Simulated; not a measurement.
# H6PbCNCl3 (CH3NH3PbCl3): a band-gap study from PBEsol to G0W0 at the band limit

Wanted: the gap of H6PbCNCl3 (CH3NH3PbCl3) by functionals, hybrids and G0W0, carried to the basis limit, with what remains uncertain.

Method: density functionals, hybrids, G0W0, plane waves, PAW.

The structure was built from a prototype and need not be the compound's stable phase.

## Step 1: Set-up

The cell holds 12 atoms: 1 C, 1 N, 6 H, 1 Pb and 3 Cl. Its edges and angles: a = 5.582 Å, b = 5.711 Å, c = 5.524 Å, α = 90.2°, β = 89.8°, γ = 89.3°.

The structure was relaxed with PBEsol-D3(BJ). The runs that relaxed it are not among those shown. Spin-orbit coupling is left out unless a step names it. The default PAW set here is soft_2. Its files were made with PBE.

## Step 2: PBEsol bands

The cheap functional maps the bands first; the places of the edges decide which points the dearer methods must see.

This step: DFT, PBEsol, plane waves, PAW.

Contents of input.yaml:

```yaml
crystal:
  lattice:
    - [5.582027928, 0.0346817543, 0.0092765605]
    - [0.0346817543, 5.7106052944, -0.0110804417]
    - [0.0092765605, -0.0110804417, 5.5237935284]
  atoms:
    - { symbol: C, position: [0.8997534352, 0.9517575239, 0.999074878] }
    - { symbol: "N", position: [0.1380891441, 0.0603510891, 0.0010184688] }
    - { symbol: H, position: [0.9234559181, 0.7607875493, 0.9946526685] }
    - { symbol: H, position: [0.2371956657, 1.0138683877, 0.8468235856] }
    - { symbol: H, position: [0.8024549966, 0.0098064577, 0.8372042006] }
    - { symbol: H, position: [0.1304264579, 0.2421955577, 0.0044040272] }
    - { symbol: H, position: [0.801970655, 0.0041400868, 0.1637722649] }
    - { symbol: H, position: [0.2363759357, 1.0100344805, 0.1532891702] }
    - { symbol: Pb, position: [0.48373027, 0.4928763417, 0.4997650585] }
    - { symbol: Cl, position: [0.4179772021, 0.5440530184, -0.0003547467] }
    - { symbol: Cl, position: [0.437663249, -0.0126054413, 0.5008884755] }
    - { symbol: Cl, position: [-0.0196179633, 0.4218929459, 0.4991461978] }
kpoints:
  mp_grid: { grid: [4, 4, 4] }
  band_path:
    path:
      - [[0.0, 0.0, 0.0], [0.5, 0.0, 0.0], [0.5, 0.5, 0.0], [0.0, 0.0, 0.0], [0.5, 0.5, 0.5], [0.5, 0.0, 0.0]]
      - [[0.5, 0.5, 0.0], [0.5, 0.5, 0.5]]
    npoints: 10
hamiltonian:
  xc: pbesol
scf:
  occupations: { method: fermi_dirac, width: 0.02 }
  n_extra_bands: 8
output:
  eigenvalues: true
  write_density: true
  write_potential: true
  elf: true
  volumetric_format: npy
```

On the command line:

```bash
> dft run input.yaml --threads 3 --pin off --max-ram 92160MiB --backend cuda --events-out ev --progress --plain --runs-dir out --devices 1 --max-vram 13GiB  # rebuilt from the run's record
```

Numbers of over 12 decimals in the logs are rounded to 6 here.

Output:

```text
scf.n_extra_bands = 8 over 25 filled bands (N_el = 50.0): the run solves 33 bands
GPUs: using 1 of 1 available (devices: 1).
Engine: dft, x86_64-unknown-linux-gnu
Pseudopotentials: kind: paw
Pseudopotential: C, paw, valence charge 4, recommended cutoff 420 eV (normal), C.paw
Pseudopotential: N, paw, valence charge 5, recommended cutoff 420 eV (normal), N.paw
Pseudopotential: H, paw, valence charge 1, recommended cutoff 420 eV (normal), H.paw
Pseudopotential: Pb, paw, valence charge 14, recommended cutoff 420 eV (normal), Pb.paw
Pseudopotential: Cl, paw, valence charge 7, recommended cutoff 420 eV (normal), Cl.paw
Functional definition: PBEsol
  exchange = pbesol_x
  correlation = pbesol_c
device memory: the entry about to start is reckoned to put 3.2 GiB on a device that reports 51.2 GiB free (of which the cap on the GPU budget leaves the run 13.0 GiB)
GPU FFT provider: cuFFT
GPU libraries: cuBLAS 13.8.2, cuFFT 12.4.0, cuSOLVER 12.3.4
Crystal: 12 atoms, lattice volume = 176.073 Å³
Basis set: ecut = 420 eV, 3445 PW (Γ)
Bands: 33, of which v1, the nominal top of the filled ones, is band 25 counted from 1 (24 counted from 0)
Symmetry: 1 space group operations
Space group: P1 (ITA 1), of the structure as read, at distance tolerance 5.6e-5 Å
k-points: 36 of 64 (time reversal used)
Non-local potential: C, projectors of the file, l = 0: 2, l = 1: 2, l = 2: 1
Non-local potential: N, projectors of the file, l = 0: 2, l = 1: 2, l = 2: 1
Non-local potential: H, projectors of the file, l = 0: 2, l = 1: 1
Non-local potential: Pb, projectors of the file, l = 0: 2, l = 1: 2, l = 2: 2, l = 3: 2
Non-local potential: Cl, projectors of the file, l = 0: 2, l = 1: 2, l = 2: 2
PAW form: soft (Blöchl's): semilocal exchange-correlation on the pseudo side does not see the compensation charge
PAW frozen core: C, regenerated for the run's functional, and the local potential with it (the file was generated under x = pbe(κ = 0.804, μ = 0.219515), c = pbe(β = 0.066725))
PAW frozen core: N, regenerated for the run's functional, and the local potential with it (the file was generated under x = pbe(κ = 0.804, μ = 0.219515), c = pbe(β = 0.066725))
PAW frozen core: Pb, regenerated for the run's functional, and the local potential with it (the file was generated under x = pbe(κ = 0.804, μ = 0.219515), c = pbe(β = 0.066725))
PAW frozen core: Cl, regenerated for the run's functional, and the local potential with it (the file was generated under x = pbe(κ = 0.804, μ = 0.219515), c = pbe(β = 0.066725))
PAW one-centre angular grid: C, 110 points (default); XC on 64 Gauss nodes
PAW one-centre angular grid: N, 110 points (default); XC on 64 Gauss nodes
PAW one-centre angular grid: H, 110 points (default); XC on 64 Gauss nodes
PAW one-centre angular grid: Pb, 590 points (default); XC on 64 Gauss nodes
PAW one-centre angular grid: Cl, 110 points (default); XC on 64 Gauss nodes
Initial density: superposition of atomic densities (neutral atoms: chi_scale 0, normalization atom), corrected by the library's trained network
Initial wavefunctions: pseudopotential atomic-orbital guess
GPU buffer pool allocated for 64000 grid points (all kernels)
GPU transforms: local potential and band sums: pruned to the plane-wave sphere, on 40×40×40
Functional: x = pbesol(κ = 0.804, μ = 0.123457), c = pbesol(β = 0.046)
SCF iter   1: F=—  HF=-15663.794051 eV  |F-HF|=—  |Δ(HF+E_count)|=         —  Δρ=4.29e-3  dr2=3.21e-2  ethr=1.77e-3  ⟨swp⟩=8.3  Hψ=6261  notcnv=0  defer=2
preconditioner: auto → Resta (q_TF=auto, 2.212 Å⁻¹)  ε∞=2.9  [insulator: Δε(μ)=2.402 eV  Ē_g=14.384 eV  σ=0.020 eV  W_gap=1.00  n_scr=28 (ndim 8)  ℏωp=19.8 eV  f_vac=0.090  D(μ)=0.00/eV (n_scr^D=0)  ε∞_Penn≈2.9]
SCF iter   2: F=—  HF=-15663.787636 eV  |F-HF|=—  |Δ(HF+E_count)|=   6.42e-3  Δρ=1.85e-3  dr2=4.86e-3  ethr=6.41e-5  ⟨swp⟩=2.2  Hψ=2514  notcnv=0  defer=92
SCF iter   3: F=—  HF=-15663.787420 eV  |F-HF|=—  |Δ(HF+E_count)|=   2.16e-4  Δρ=5.32e-4  dr2=5.43e-4  ethr=9.72e-6  ⟨swp⟩=2.0  Hψ=1800  notcnv=0  defer=92
SCF iter   4: F=—  HF=-15663.787549 eV  |F-HF|=—  |Δ(HF+E_count)|=   1.29e-4  Δρ=1.73e-4  dr2=5.39e-5  ethr=1.09e-6  ⟨swp⟩=2.0  Hψ=1954  notcnv=0  defer=92
SCF iter   5: F=—  HF=-15663.787533 eV  |F-HF|=—  |Δ(HF+E_count)|=   1.59e-5  Δρ=5.84e-5  dr2=5.83e-6  ethr=1.08e-7  ⟨swp⟩=2.0  Hψ=1975  notcnv=0  defer=92
SCF iter   6: F=—  HF=-15663.787545 eV  |F-HF|=—  |Δ(HF+E_count)|=   1.17e-5  Δρ=1.12e-5  dr2=3.68e-7  ethr=1.17e-8  ⟨swp⟩=2.0  Hψ=1680  notcnv=0  defer=92
SCF iter   7: F=-15663.787546 eV  HF=-15663.787545 eV  |F-HF|=4.78e-8  |Δ(HF+E_count)|=   8.70e-7  Δρ=3.17e-6  dr2=3.23e-8  ethr=2.00e-10  ⟨swp⟩=9.8  Hψ=4697  notcnv=0
SCF 1 converged in 7 iterations: F = -15663.787546 eV  dr2 = 3.23e-8
[...]
device memory: the entry about to start is reckoned to put 2.1 GiB on a device that reports 33.4 GiB free (of which the cap on the GPU budget leaves the run 13.0 GiB)
NSCF: frozen V_eff on 62 k-points
SCF converged after 7 iterations
Free energy (F): -15663.787546 eV
Harris-Foulkes:  -15663.787545 eV  (|F-HF|=4.78e-8)
Internal energy: -15663.787546 eV  (E = F + TS)
E sigma→0 (E₀):  -15663.787546 eV
Fermi energy:    3.896653 eV
--- Per-component energies (eV) ---
  E_band       = -303.125543
  E_kinetic    = 1073.824048
  E_local      = -2970.367785  (includes V_loc(G=0)·N_el)
  E_nonlocal   = 522.167715
  E_hartree    = 1061.482205
  E_xc         = -696.137445
  E_vxc        = -699.288047  (∫ρ·V_xc dr)
  E_paw        = -12399.599476  (= ΣΔE_a)
  E_vpaw       = -352.419209  (= ΣTr[D̂ρ^β])
  E_aug_tail   = -0.007139  (compensation charges beyond the density's cutoff)
  E_ewald      = -2255.496282
  E_core_change = 0.346612  (= ΣΔE_core)
  E_smearing   = -0.000000  (= −TS)
  E_closure    = -0.000000  (closes the sum)
  Σ components = -15663.787546   (vs F -15663.787546, Δ=0.00e0)
--- Band table (eV; the first three rows and the last of 36) ---
  k-point 0: bands = [... 21 lower, 0.5051, 0.5942, 0.8405, 0.9284, 6.8967, 7.8440, 8.1513, 8.3885, ... 4 higher]
  k-point 1: bands = [... 21 lower, 0.4666, 0.6093, 0.8639, 0.9862, 7.1088, 7.5112, 7.7696, 8.4704, ... 4 higher]
  k-point 2: bands = [... 21 lower, 0.5914, 0.7566, 0.8690, 1.4305, 6.1358, 7.6362, 8.2937, 8.3751, ... 4 higher]
  k-point 35: bands = [... 21 lower, 0.6285, 1.0367, 1.0616, 2.6779, 5.1195, 5.1541, 5.4233, 8.4100, ... 4 higher]
```

Elapsed: 4.8 s, on 1 × NVIDIA H100 80GB HBM3 (shared by 6 runs) with 3 threads of AMD EPYC 7R13 (Zen 3), shared host; peak memory 1 GiB; 11 s of CPU time.

This step gave:

| Item | Value |
| --- | --- |
| filled bands | 25 |
| gap | 2.425 eV |
| valence top at | R |
| conduction bottom at | k = (0.500, 0.500, 0.400) |
| least direct gap | 2.442 eV |

The gap is indirect, with the least direct gap 0.017 eV higher.

Electronic bands along the path, in eV, zero at the top of the highest nominally filled band:

| point | band 22 | band 23 | band 24 | band 25 | band 26 | band 27 | band 28 | band 29 |
| --- | --- | --- | --- | --- | --- | --- | --- | --- |
| Γ | -2.17 | -2.08 | -1.84 | -1.75 | 4.22 | 5.17 | 5.47 | 5.71 |
| halfway | -2.14 | -1.93 | -1.90 | -1.68 | 4.30 | 4.83 | 5.30 | 5.35 |
| X | -2.12 | -1.97 | -1.85 | -1.02 | 3.38 | 4.73 | 5.18 | 5.30 |
| halfway | -2.19 | -1.99 | -1.70 | -0.90 | 3.12 | 4.16 | 5.07 | 5.16 |
| M | -2.17 | -2.01 | -1.59 | -0.61 | 2.83 | 2.98 | 4.99 | 5.64 |
| halfway | -2.14 | -1.92 | -1.83 | -1.57 | 4.07 | 4.40 | 4.95 | 5.20 |
| Γ | -2.17 | -2.08 | -1.84 | -1.75 | 4.22 | 5.17 | 5.47 | 5.71 |
| halfway | -2.14 | -1.90 | -1.75 | -1.44 | 3.80 | 4.06 | 4.50 | 5.45 |
| R | -2.05 | -1.64 | -1.62 | 0.00 | 2.44 | 2.48 | 2.75 | 5.73 |
| halfway | -2.09 | -1.85 | -1.68 | -0.72 | 2.85 | 3.86 | 4.26 | 5.61 |
| X | -2.12 | -1.97 | -1.85 | -1.02 | 3.38 | 4.73 | 5.18 | 5.30 |
| jump to M | -2.17 | -2.01 | -1.59 | -0.61 | 2.83 | 2.98 | 4.99 | 5.64 |
| halfway | -2.04 | -1.79 | -1.61 | -0.43 | 2.58 | 2.72 | 4.01 | 5.88 |
| R | -2.05 | -1.64 | -1.62 | 0.00 | 2.44 | 2.48 | 2.75 | 5.73 |

ELF in the ab plane at fractional z = 0.001, with atoms of C and N and H and Cl within 0.2 Å of it. It is the smooth field of the valence electrons, not physical close to the nuclei.

Ten even steps from '0' (0.02 × 1e-1) to '9' (9.97 × 1e-1), each cell a mean:
```
776641000025401
632210000013567
820001331003799
930146775202899
711588888510699
102788788730155
004786368840000
003787678751000
001478888740000
243136776410000
699511443100000
799820000000001
688730000002322
742552000025655
963663000036634
```
Columns run along a (5.6 Å), rows up along b (5.7 Å). Atoms in or near the plane, at fractional coordinates: C at (0.90, 0.95), N at (0.14, 0.06), H at (0.92, 0.76), H at (0.13, 0.24), Cl at (0.42, 0.54).

Valence density in the ab plane at fractional z = 0.001, with atoms of C and N and H and Cl within 0.2 Å of it. It is the smooth field of the valence electrons, not physical close to the nuclei.

Ten even steps from '_' (0.0 e/Å³) to '@' (3.6 e/Å³), each cell a mean:
```
------::______________..--====
::..____________________::====
..______________________..====
..________________________----
________..::--::..__________..
________::======::____________
______..--==__----..__________
________::==--==::____________
________..::--::..____________
____________..________________
__..::________________________
__--==..______________________
..++##--______________________
--%%@@**..______________......
++%%@@**..____________..--==--
```
Columns run along a (5.6 Å), rows up along b (5.7 Å). Atoms in or near the plane, at fractional coordinates: C at (0.90, 0.95), N at (0.14, 0.06), H at (0.92, 0.76), H at (0.13, 0.24), Cl at (0.42, 0.54).

## Step 3: PBEsol+SOC

Spin-orbit coupling can split or shift the edges; a non-collinear run measures by how much.

This step: DFT, PBEsol with spin-orbit coupling, plane waves, PAW.

Changes to input.yaml since step 2:

```diff
@@ -22,5 +22,8 @@
     path:
-      - [[0.0, 0.0, 0.0], [0.5, 0.0, 0.0], [0.5, 0.5, 0.0], [0.0, 0.0, 0.0], [0.5, 0.5, 0.5], [0.5, 0.0, 0.0]]
-      - [[0.5, 0.5, 0.0], [0.5, 0.5, 0.5]]
-    npoints: 10
+      - [0.0, 0.0, 0.0]
+      - [0.5, 0.0, 0.0]
+      - [0.5, 0.5, 0.0]
+      - [0.5, 0.5, 0.5]
+      - [0.5, 0.5, 0.4]
+    npoints: 1
 hamiltonian:
@@ -28,9 +31,8 @@
 scf:
-  occupations: { method: fermi_dirac, width: 0.02 }
-  n_extra_bands: 8
+  occupations: { method: fixed }
+  n_extra_bands: 16
+magnetization:
+  noncollinear: true
+  spin_orbit: true
 output:
   eigenvalues: true
-  write_density: true
-  write_potential: true
-  elf: true
-  volumetric_format: npy
```

Output:

```text
[...]
GPUs: using 1 of 1 available (devices: 1).
[...]
non-collinear run that drives no moment, with spin-orbit: no starting moment large enough to seed its density (crystal.atoms[].spin), no starting occupations that ask for one, no magnetisation constraint and no magnetic field, so the semilocal B_xc is pinned to zero
[...]
GPU FFT provider: cuFFT
[...]
k-point 0: bands = [... 46 lower, 0.8067, 0.8067, 0.9180, 0.9180, 6.8515, 6.8515, 7.1748, 7.1748, ... 12 higher]
  k-point 1: bands = [... 46 lower, 0.8122, 0.8714, 0.9437, 0.9988, 6.3619, 6.7815, 7.3349, 7.4681, ... 12 higher]
  k-point 2: bands = [... 46 lower, 0.8513, 0.8513, 1.4375, 1.4375, 5.6857, 5.6857, 7.6028, 7.6028, ... 12 higher]
  k-point 35: bands = [... 46 lower, 1.0548, 1.0548, 2.6802, 2.6802, 4.0482, 4.0482, 5.6019, 5.6019, ... 12 higher]
[key lines of the parts left out:]
SCF converged after 9 iterations
Magnetization: |M| = 0.0000 μB,  M = (+0.0000, +0.0000, +0.0000) μB
Free energy (F): -15701.330885 eV
Fermi energy:    2.680204 eV
```

Wall time 5.5 s (1 × NVIDIA H100 80GB HBM3 (shared by 6 runs) with 3 threads); peak memory 1 GiB; 9.3 s of CPU time.

This step gave:

| Property | Result |
| --- | --- |
| gap | 1.272 eV |
| valence top at | R |
| conduction bottom at | k = (0.500, 0.500, 0.400) |
| least direct gap | 1.349 eV |

The gap stands −1.15 eV against PBEsol.

## Step 4: HSE06

HSE06 mixes in a quarter of exact exchange at short range. Exchange couples all pairs of k points, which makes a full band path dear, so levels are read on the mesh and at chosen points.

This step: DFT, HSE06, plane waves, PAW.

Changes to input.yaml since step 3:

```diff
@@ -29,9 +29,6 @@
 hamiltonian:
-  xc: pbesol
+  xc: hse06
 scf:
   occupations: { method: fixed }
-  n_extra_bands: 16
-magnetization:
-  noncollinear: true
-  spin_orbit: true
+  n_extra_bands: 8
 output:
```

Output:

```text
[...]
GPUs: using 1 of 1 available (devices: 1).
[...]
davidson cushion auto → on  (no smearing: the cushion is to keep the highest requested band from converging to the state above it; pin scf.eigensolver.cushion to override)
[...]
GPU FFT provider: cuFFT
GPU libraries: cuBLAS 13.8.2, cuFFT 12.4.0, cuSOLVER 12.3.4
Crystal: 12 atoms, lattice volume = 176.073 Å³
Basis set: ecut = 420 eV, 3445 PW (Γ)
[...]
Fermi energy:    2.336894 eV
[...]
--- Band table (eV; the first three rows and the last of 36) ---
  k-point 0: bands = [... 21 lower, -0.3930, -0.2900, -0.0519, 0.0412, 7.4648, 8.4266, 8.7852, 9.0008, ... 4 higher]
  k-point 1: bands = [... 21 lower, -0.4253, -0.2653, -0.0219, 0.1734, 7.6825, 8.1030, 8.3780, 9.0862, ... 4 higher]
  k-point 2: bands = [... 21 lower, -0.3118, -0.1347, -0.0222, 0.8362, 6.6559, 8.2438, 8.9484, 8.9771, ... 4 higher]
  k-point 35: bands = [... 21 lower, -0.2643, 0.1540, 0.1762, 2.3369, 5.6036, 5.6444, 5.9091, 9.0492, ... 4 higher]
[key lines of the parts left out:]
Free energy (F): -15888.147901 eV
```

It took 42 s on 1 × NVIDIA H100 80GB HBM3 (shared by 6 runs) with 3 threads; peak memory 1.7 GiB.

This step gave:

```yaml
gap: 3.250 eV
valence_top_at: R
conduction_bottom_at: k = (0.500, 0.500, 0.400)
least_direct_gap: 3.267 eV
```

The gap stands +0.83 eV against PBEsol.

## Step 5: G0W0, 4×4×4 mesh, 185 empty bands, screening to 60 eV

Now the one-shot GW correction: screening in the RPA, then the self-energy of the levels asked for.

This step: G0W0 on PBEsol, plane waves, PAW.

Changes to input.yaml since step 4:

```diff
@@ -20,16 +20,11 @@
   mp_grid: { grid: [4, 4, 4] }
-  band_path:
-    path:
-      - [0.0, 0.0, 0.0]
-      - [0.5, 0.0, 0.0]
-      - [0.5, 0.5, 0.0]
-      - [0.5, 0.5, 0.5]
-      - [0.5, 0.5, 0.4]
-    npoints: 1
 hamiltonian:
-  xc: hse06
+  xc: pbesol
 scf:
   occupations: { method: fixed }
-  n_extra_bands: 8
-output:
-  eigenvalues: true
+gw:
+  n_empty_bands: 185
+  ecut_chi: 60
+  qp_bands: [v4, c4]
+  qp_kpoints: band_edges
+  screening: { model: contour_deformation }
```

Output:

```text
GPUs: using 1 of 1 available (devices: 1).
[...]
GPU FFT provider: cuFFT
GPU libraries: cuBLAS 13.8.2, cuFFT 12.4.0, cuSOLVER 12.3.4
Crystal: 12 atoms, lattice volume = 176.073 Å³
Basis set: ecut = 420 eV, 3445 PW (Γ)
Bands: 37, of which v1, the nominal top of the filled ones, is band 25 counted from 1 (24 counted from 0)
Symmetry: 1 space group operations
[...]
k-points: 36 of 64 (time reversal used)
[...]
0    29      8.3885    -6.2838    -3.6420   -10.8214  0.7935     9.3048     9.2841  root
[...]
35    26      5.1195    -8.4232    -3.1271   -12.4396  0.8067     6.0213     6.0089  root
    35    27      5.1541    -8.1026    -3.1388   -12.1201  0.8093     6.0447     6.0329  root
    35    28      5.4233    -8.5948    -3.1001   -12.5758  0.8069     6.3162     6.3041  root
    35    29      8.4100    -4.6337    -3.6492    -9.2502  0.8221     9.3926     9.3773  root
[key lines of the parts left out:]
SCF converged after 7 iterations
Free energy (F): -15663.787546 eV
Fermi energy:    2.677895 eV
```

It took 54 s on 1 × NVIDIA H100 80GB HBM3 (shared by 6 runs) with 3 threads; peak memory 1.8 GiB; 1.7 min of CPU time.

Numbers from this step:

```
bands summed                                 : 210
RPA ε∞ on this mesh (eigenvalues)            : 3.885, 4.015, 4.166
plane waves in the screening matrix          : 179
G0W0 gap on the mesh                         : 3.665 eV
k of the valence top                         : -0.5, -0.5, -0.5
k of the conduction bottom                   : -0.5, -0.5, -0.5
starting gap on the mesh                     : 2.442 eV
least direct G0W0 gap on the computed points : 3.665 eV
```

The gap on the mesh goes from 2.44 eV to 3.66 eV, a correction of +1.22 eV. Between the two edge states, bare exchange in place of the xc potential would open the gap by 5.76 eV, and correlation takes back 4.54 eV.

(Continued in part 2 of 2.)

[Paths, hosts, dates, memory and timing lines, banners, echoed tables and standing remarks are left out of the program output.]

[Logs are printed without paths, hosts, clocks, repeated set-up lines and the standing remarks that a program may print on its own settings, such as how far it seeks lower states.]

[Runs of the session that timed out or met a known fault of the program may be left out.]

[Cells called generated may have been cut or substituted from an entry of the Crystallography Open Database or the Materials Project.]

[Hosts, paths, dates, database ids (printed as entryN), source tags and the programs' standing remarks are cut or masked in the printed files.]
